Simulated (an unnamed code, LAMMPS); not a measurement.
# Which site? S in place of O in amorphous SiO1.8 (101 atoms), part 2 of 3

At which site of amorphous SiO1.8 (101 atoms) does S in place of O cost least, and what about the site decides it?

unnamed code; Kohn-Sham DFT, PBE, PAW (set soft_2), plane waves.

The cell: 36 Si and 65 O. The quench rate of 20 K/ps is many orders above laboratory rates. The network of bonds at the start is that of the classical potential that made the cell. Only the Γ point is sampled, in a cell whose shortest periodic width is 12 Å.

So far. Step 2 (Single point at the start): The r.m.s. force at the start is 1.6 eV/Å. Step 3 (Relaxation): The relaxation converged after 52 steps, 36.6 eV below its start, with a largest force component of 0.044 eV/Å.

## (4) Single point at the relaxed geometry

One more single point at the end of the walk gives the fuller output and checks the residual forces.

Contents of input.yaml:

```yaml
crystal:
  lattice:
    - [11.5928, 0.0, 0.0]
    - [0.0, 11.5928, 0.0]
    - [0.0, 0.0, 11.5928]
  atoms:
    - { symbol: Si, position: [0.96338, 0.2297, 0.46122] }
    - { symbol: Si, position: [0.70651, 0.36898, 0.16932] }
    - { symbol: Si, position: [0.42185, 0.61916, 0.14824] }
    - { symbol: Si, position: [0.21014, 0.77069, 0.20663] }
    - { symbol: Si, position: [0.33812, 0.17751, 0.00746] }
    - { symbol: Si, position: [0.41322, 0.1587, 0.26979] }
    [... 89 atom lines left out ...]
    - { symbol: O, position: [0.32197, 0.21512, 0.52267] }
    - { symbol: O, position: [0.76441, 0.07819, 0.7273] }
    - { symbol: O, position: [0.25095, 0.84893, 0.3149] }
    - { symbol: O, position: [0.07085, 0.02819, 0.01027] }
    - { symbol: O, position: [0.84395, 0.53995, 0.34753] }
    - { symbol: O, position: [0.52758, 0.32064, 0.59559] }
kpoints:
  mp_grid: { grid: [1, 1, 1] }
hamiltonian:
  xc: pbe
scf:
  occupations: { method: fermi_dirac, width: 0.025 }
output:
  forces: true
  stress: true
  populations: intrinsic
  dos:
    method: { smearing: { sigma: 0.15 } }
    de: 0.1
    projected: { site_lists: { O: [O], Si: [Si] } }
  eigenvalues: true
  write_density: true
  write_potential: true
  volumetric_format: npy
  elf: true
```

The run is started by

```
> dft run input.yaml --threads 4 --pin off --max-ram 8192MiB --backend cpu --events-out ev --progress --plain --runs-dir out
```

Numbers of over 12 decimals in the logs are rounded to 6 here.

Log:

```text
[...]
Crystal: 101 atoms, lattice volume = 1557.991 Å³
Basis set: ecut = 420 eV, 30551 PW (Γ), exchange–correlation on 160×160×160 points (8 copies of the dense FFT grid, shifted against one another)
Bands: 368, of which v1, the nominal top of the filled ones, is band 267 counted from 1 (266 counted from 0)
Symmetry: 1 space group operations
[...]
k-points: 1
[...]
SCF iter   1: F=—  HF=-59859.442719 eV  |F-HF|=—  |Δ(HF+E_count)|=         —  Δρ=3.56e-3  dr2=3.35e-1  ethr=1.77e-3  ⟨swp⟩=6.0  Hψ=1766  notcnv=0  defer=53
[...]
SCF iter  10: F=-59859.369182 eV  HF=-59859.369182 eV  |F-HF|=1.94e-8  |Δ(HF+E_count)|=   1.75e-8  Δρ=1.49e-6  dr2=3.09e-8  ethr=1.87e-11  ⟨swp⟩=19.0  Hψ=3194  notcnv=0
SCF 1 converged in 10 iterations: F = -59859.369182 eV  dr2 = 3.09e-8
[...]
WARN: The input density's exchange-correlation potential varies sharply where the density is thin. Do not read a vacuum level from v_tot or v_xc, or from such a field of the output density. On a cell that repeats whose density bears no net charge and no dipole along the vacuum's axis use v_es (v_loc + v_h of the components); [...]
SCF converged after 10 iterations
Free energy (F): -59859.369182 eV
[...]
Internal energy: -59859.369182 eV  (E = F + TS)
E sigma→0 (E₀):  -59859.369182 eV
Fermi energy:    4.202835 eV
[...]
--- Forces (eV/Å), atoms counted from 1 ---
  atom   1  Si     0.01014247    -0.00184271    -0.00039042
  atom   2  Si    -0.00308035    -0.00394367     0.01022801
  atom   3  Si     0.00599663    -0.00336973    -0.01743440
  atom   4  Si    -0.00407261     0.00052226    -0.00278086
  atom   5  Si    -0.00991788    -0.01873468     0.00004377
  atom   6  Si    -0.00534677    -0.01218413     0.01052368
  atom   7  Si    -0.04439828     0.00068230     0.00337536
  atom   8  Si     0.00521288    -0.00067776    -0.00611958
  atom   9  Si     0.01314535    -0.00269998    -0.02088808
  atom  10  Si     0.01764308    -0.01815183    -0.00503834
  atom  11  Si    -0.01287069     0.00359670     0.00582008
  atom  12  Si    -0.01659107    -0.00263268     0.02262027
  atom  13  Si    -0.01576036    -0.00083243     0.00932234
  atom  14  Si    -0.00356751    -0.03003369    -0.00623938
[...]
atom 100  O     -0.00642151    -0.00117430    -0.01146158
  atom 101  O      0.00328006     0.00445395     0.00588734
  max |Σ_I F_I| component: 6.57e-5 eV/Å
--- Stress (GPa, compression-positive) ---
       -2.097173      -1.736576       0.188096
       -1.736577      -1.837191      -0.221776
        0.188095      -0.221777      -0.855495
  P = ⅓ Tr σ = -1.5966 GPa (-15.966 kbar)
--- Band table (eV) ---
[...]
--- intrinsic populations: 101 sites ---
  site symbol       q [e]
     0     Si      2.2160
     1     Si      2.2381
     2     Si      2.2474
[...]
100      O      6.8844
  spilling = 0.000000 (of n_electrons = 534.000000)
```

Wall time 24 s (4 threads of Arm Neoverse V2, shared host); peak memory 1.8 GiB.

The program notes that the exchange-correlation potential is rough where the density is thin.

The run gave:

```yaml
free_energy: -59859.3692 eV
free_energy_per_atom: -592.6670 eV/atom
scf_cycles: 10
pressure: -1.597 GPa
r_m_s_force_component: 0.01209 eV/Å
longest_force: 0.05842 eV/Å
fermi_energy: 4.203 eV
spacing_of_highest_filled_and_lowest_empty_level: 1.895 eV
```

## (5) S on a site of O, site O46

The site has 2 bonded neighbours (Si2) at 1.64 Å on average, by cutoffs that count no bonds between two metal atoms or like ions. The change is made in the relaxed cell and the atoms are relaxed again.

Contents of input.yaml:

```yaml
crystal:
  lattice:
    - [11.5928, 0.0, 0.0]
    - [0.0, 11.5928, 0.0]
    - [0.0, 0.0, 11.5928]
  atoms:
    [... atom lines 1 to 42 left out ...]
    - { symbol: O, position: [0.21241, 0.00063, 0.48429] }
    - { symbol: O, position: [0.58335, 0.41279, 0.21288] }
    - { symbol: O, position: [0.94123, 0.36906, 0.46812] }
    - { symbol: S, position: [0.10143, 0.21977, 0.88405] }
    - { symbol: O, position: [0.59844, 0.85108, 0.3127] }
    - { symbol: O, position: [0.96948, 0.55004, 0.12077] }
    - { symbol: O, position: [0.54012, 0.71549, 0.58549] }
    [... atom lines 50 to 101 left out ...]
kpoints:
  mp_grid: { grid: [1, 1, 1] }
hamiltonian:
  xc: pbe
scf:
  occupations: { method: fermi_dirac, width: 0.025 }
output:
  forces: true
  eigenvalues: true
relax:
  f_tol: 0.05
  max_steps: 90
```

Log:

```text
[...]
Crystal: 101 atoms, lattice volume = 1557.991 Å³
Basis set: ecut = 420 eV, 30551 PW (Γ), exchange–correlation on 160×160×160 points (8 copies of the dense FFT grid, shifted against one another)
Bands: 368, of which v1, the nominal top of the filled ones, is band 267 counted from 1 (266 counted from 0)
Symmetry: 1 space group operations
[...]
k-points: 1
[...]
SCF iter   1: F=—  HF=-60183.365700 eV  |F-HF|=—  |Δ(HF+E_count)|=         —  Δρ=4.25e-3  dr2=4.91e-1  ethr=1.77e-3  ⟨swp⟩=6.0  Hψ=1769  notcnv=0  defer=55
[...]
SCF iter   6: F=-60183.231210 eV  HF=-60183.231229 eV  |F-HF|=1.89e-5  |Δ(HF+E_count)|=   1.51e-5  Δρ=6.30e-5  dr2=6.22e-5  ethr=1.17e-8  ⟨swp⟩=14.0  Hψ=2487  notcnv=0
SCF 1 converged in 6 iterations: F = -60183.231210 eV  dr2 = 6.22e-5
[...]
relax step   1: F+E_penalty+E_count = -60183.23121017 eV  Δ(F+E_penalty+E_count) = +0.000e0 eV  max|allowed force component| = 2.570e1 eV/Å  Δτ_max = 0.0000 Å  (6 SCF iters, dr2 threshold 6.25e-5 eV, accepted)
[...]
relax step   2: F+E_penalty+E_count = -60189.31874071 eV  Δ(F+E_penalty+E_count) = -6.088e0 eV  max|allowed force component| = 5.775e0 eV/Å  Δτ_max = 0.1947 Å  (6 SCF iters, dr2 threshold 1.00e-4 eV, accepted)
[...]
relax step   3: F+E_penalty+E_count = -60190.66317231 eV  Δ(F+E_penalty+E_count) = -1.344e0 eV  max|allowed force component| = 9.679e-1 eV/Å  Δτ_max = 0.1998 Å  (5 SCF iters, dr2 threshold 1.00e-4 eV, accepted)
relax step   4: F+E_penalty+E_count = -60191.14944380 eV  Δ(F+E_penalty+E_count) = -4.863e-1 eV  max|allowed force component| = 9.244e-1 eV/Å  Δτ_max = 0.2000 Å  (7 SCF iters, dr2 threshold 5.86e-5 eV, accepted)
relax step   5: F+E_penalty+E_count = -60191.31116962 eV  Δ(F+E_penalty+E_count) = -1.617e-1 eV  max|allowed force component| = 5.201e-1 eV/Å  Δτ_max = 0.0769 Å  (5 SCF iters, dr2 threshold 5.34e-5 eV, accepted)
relax step   6: F+E_penalty+E_count = -60191.39427335 eV  Δ(F+E_penalty+E_count) = -8.310e-2 eV  max|allowed force component| = 3.174e-1 eV/Å  Δτ_max = 0.0620 Å  (5 SCF iters, dr2 threshold 8.56e-5 eV, accepted)
relax step   7: F+E_penalty+E_count = -60191.45994678 eV  Δ(F+E_penalty+E_count) = -6.567e-2 eV  max|allowed force component| = 1.961e-1 eV/Å  Δτ_max = 0.0781 Å  (6 SCF iters, dr2 threshold 3.19e-5 eV, accepted)
relax step   8: F+E_penalty+E_count = -60191.49964794 eV  Δ(F+E_penalty+E_count) = -3.970e-2 eV  max|allowed force component| = 1.643e-1 eV/Å  Δτ_max = 0.0585 Å  (6 SCF iters, dr2 threshold 1.43e-5 eV, accepted)
relax step   9: F+E_penalty+E_count = -60191.54693015 eV  Δ(F+E_penalty+E_count) = -4.728e-2 eV  max|allowed force component| = 2.812e-1 eV/Å  Δτ_max = 0.0860 Å  (7 SCF iters, dr2 threshold 1.03e-5 eV, accepted)
relax step  10: F+E_penalty+E_count = -60191.64184825 eV  Δ(F+E_penalty+E_count) = -9.492e-2 eV  max|allowed force component| = 3.411e-1 eV/Å  Δτ_max = 0.1943 Å  (6 SCF iters, dr2 threshold 5.55e-5 eV, accepted)
relax step  11: F+E_penalty+E_count = -60191.74302169 eV  Δ(F+E_penalty+E_count) = -1.012e-1 eV  max|allowed force component| = 7.880e-1 eV/Å  Δτ_max = 0.2000 Å  (6 SCF iters, dr2 threshold 1.00e-4 eV, accepted)
relax step  12: F+E_penalty+E_count = -60191.80023700 eV  Δ(F+E_penalty+E_count) = -5.722e-2 eV  max|allowed force component| = 8.113e-1 eV/Å  Δτ_max = 0.1624 Å  (6 SCF iters, dr2 threshold 1.00e-4 eV, accepted)
relax step  13: F+E_penalty+E_count = -60191.89735815 eV  Δ(F+E_penalty+E_count) = -9.712e-2 eV  max|allowed force component| = 8.246e-1 eV/Å  Δτ_max = 0.1951 Å  (6 SCF iters, dr2 threshold 1.00e-4 eV, accepted)
relax step  14: F+E_penalty+E_count = -60192.05759422 eV  Δ(F+E_penalty+E_count) = -1.602e-1 eV  max|allowed force component| = 4.447e-1 eV/Å  Δτ_max = 0.0871 Å  (5 SCF iters, dr2 threshold 1.00e-4 eV, accepted)
relax step  15: F+E_penalty+E_count = -60192.14961414 eV  Δ(F+E_penalty+E_count) = -9.202e-2 eV  max|allowed force component| = 5.563e-1 eV/Å  Δτ_max = 0.2000 Å  (7 SCF iters, dr2 threshold 5.75e-5 eV, accepted)
relax step  16: F+E_penalty+E_count = -60192.23845658 eV  Δ(F+E_penalty+E_count) = -8.884e-2 eV  max|allowed force component| = 2.255e-1 eV/Å  Δτ_max = 0.0616 Å  (5 SCF iters, dr2 threshold 9.00e-5 eV, accepted)
relax step  17: F+E_penalty+E_count = -60192.29051226 eV  Δ(F+E_penalty+E_count) = -5.206e-2 eV  max|allowed force component| = 2.141e-1 eV/Å  Δτ_max = 0.1469 Å  (7 SCF iters, dr2 threshold 8.35e-6 eV, accepted)
relax step  18: F+E_penalty+E_count = -60192.23223403 eV  Δ(F+E_penalty+E_count) = +5.828e-2 eV  max|allowed force component| = 8.350e-1 eV/Å  Δτ_max = 0.2000 Å  (8 SCF iters, dr2 threshold 7.53e-6 eV, rejected (line search))
relax step  19: F+E_penalty+E_count = -60192.35382758 eV  Δ(F+E_penalty+E_count) = -6.332e-2 eV  max|allowed force component| = 1.112e-1 eV/Å  Δτ_max = 0.0988 Å  (10 SCF iters, accepted)
relax step  20: F+E_penalty+E_count = -60192.37601326 eV  Δ(F+E_penalty+E_count) = -2.219e-2 eV  max|allowed force component| = 9.424e-2 eV/Å  Δτ_max = 0.0974 Å  (7 SCF iters, dr2 threshold 3.34e-6 eV, accepted)
relax step  21: F+E_penalty+E_count = -60192.38586911 eV  Δ(F+E_penalty+E_count) = -9.856e-3 eV  max|allowed force component| = 1.004e-1 eV/Å  Δτ_max = 0.0303 Å  (8 SCF iters, accepted)
relax step  22: F+E_penalty+E_count = -60192.39396017 eV  Δ(F+E_penalty+E_count) = -8.091e-3 eV  max|allowed force component| = 1.034e-1 eV/Å  Δτ_max = 0.0306 Å  (6 SCF iters, dr2 threshold 7.24e-6 eV, accepted)
relax step  23: F+E_penalty+E_count = -60192.39770288 eV  Δ(F+E_penalty+E_count) = -3.743e-3 eV  max|allowed force component| = 4.899e-2 eV/Å  Δτ_max = 0.0264 Å  (5 SCF iters, dr2 threshold 1.07e-5 eV, accepted)
[...]
relax step  24: F+E_penalty+E_count = -60192.39770343 eV  Δ(F+E_penalty+E_count) = -5.516e-7 eV  max|allowed force component| = 4.901e-2 eV/Å  Δτ_max = 0.0000 Å  (4 SCF iters, accepted)
SCF converged after 4 iterations
Free energy (F): -60192.397703 eV
[...]
Internal energy: -60192.397703 eV  (E = F + TS)
E sigma→0 (E₀):  -60192.397703 eV
Fermi energy:    4.407487 eV
[...]
--- Forces (eV/Å), atoms counted from 1 ---
  atom   1  Si     0.00203338     0.01661643     0.00370903
  atom   2  Si     0.00923251     0.00396048    -0.00277775
  atom   3  Si     0.00108918    -0.00199379    -0.00800924
  atom   4  Si     0.00488046     0.01801573    -0.00112066
  atom   5  Si    -0.01975101     0.02196905    -0.01274209
  atom   6  Si     0.00633548     0.01153262     0.00072697
  atom   7  Si    -0.00760930    -0.00984795     0.02132986
  atom   8  Si     0.00514642     0.00734991    -0.00220421
  atom   9  Si     0.00879110     0.02604745    -0.01145511
  atom  10  Si     0.00889786     0.01045311    -0.01213067
  atom  11  Si    -0.00591114     0.00674341    -0.01228091
  atom  12  Si     0.02057875     0.01249385     0.00950484
  atom  13  Si     0.00425750     0.00059756     0.00155921
  atom  14  Si     0.00404134     0.00382844    -0.00213034
[...]
atom 100  O      0.02323090    -0.01207129     0.00804995
  atom 101  O     -0.00425204     0.02197750    -0.01078820
  max |Σ_I F_I| component: 5.07e-5 eV/Å
--- Band table (eV) ---
[...]
--- Relaxed structure (24 steps of the walk, 23 accepted, 0 SCFs on fresh bases) ---
  F+E_penalty+E_count = -60192.39770343 eV   max|allowed force component| = 4.901e-2 eV/Å
  atoms:
    - { symbol: Si, position: [0.959823, 0.229288, 0.460979] }
    - { symbol: Si, position: [0.711882, 0.388166, 0.172615] }
    - { symbol: Si, position: [0.422320, 0.631686, 0.148830] }
    - { symbol: Si, position: [0.201402, 0.759374, 0.212740] }
[...]
- { symbol: O, position: [0.516350, 0.328671, 0.585277] }
```

Wall time 6.4 min (4 threads); peak memory 1.9 GiB.

The relaxation converged after 24 steps, 9.17 eV below its start, with a largest force component of 0.049 eV/Å.

A closer look about the S atom, after relaxation: 13 atoms, nearest first, numbered in the order of the input, with positions taken from that point.

```csv
atom,x,y,z,distance (Å),bonds
S46,0.00,0.00,0.00,0.00,2
Si21,0.67,-1.90,-0.51,2.07,4
Si36,1.24,1.35,-1.22,2.20,4
O78,-1.75,1.83,0.23,2.54,2
Si8,-1.56,1.52,-1.42,2.60,4
O62,2.30,-1.47,-0.45,2.76,2
O38,-0.05,1.77,-2.14,2.78,2
O83,2.39,0.79,1.52,2.94,2
O99,0.46,-2.82,0.82,2.98,2
O65,-2.34,0.19,-1.89,3.01,2
O53,1.58,2.60,-0.22,3.05,2
O71,-0.26,-2.61,-1.67,3.11,2
Si5,3.03,-0.51,0.73,3.16,4
```

The column of bonds counts only the pairs O-Si within 2.02 Å, Si-Si within 2.51 Å, Si-S within 2.43 Å; other neighbours, such as metal atoms beside each other in a compound, aren't counted, and periodic images can show an atom twice.

The largest move is 1.16 Å, by Si36.

[end of part 2 of 3]

[Logs are printed without paths, hosts, clocks, repeated set-up lines and the standing remarks that a program may print on its own settings, such as how far it seeks lower states.]

[Hosts, paths, dates, database ids (printed as entryN), source tags and the programs' standing remarks are cut or masked in the printed files.]
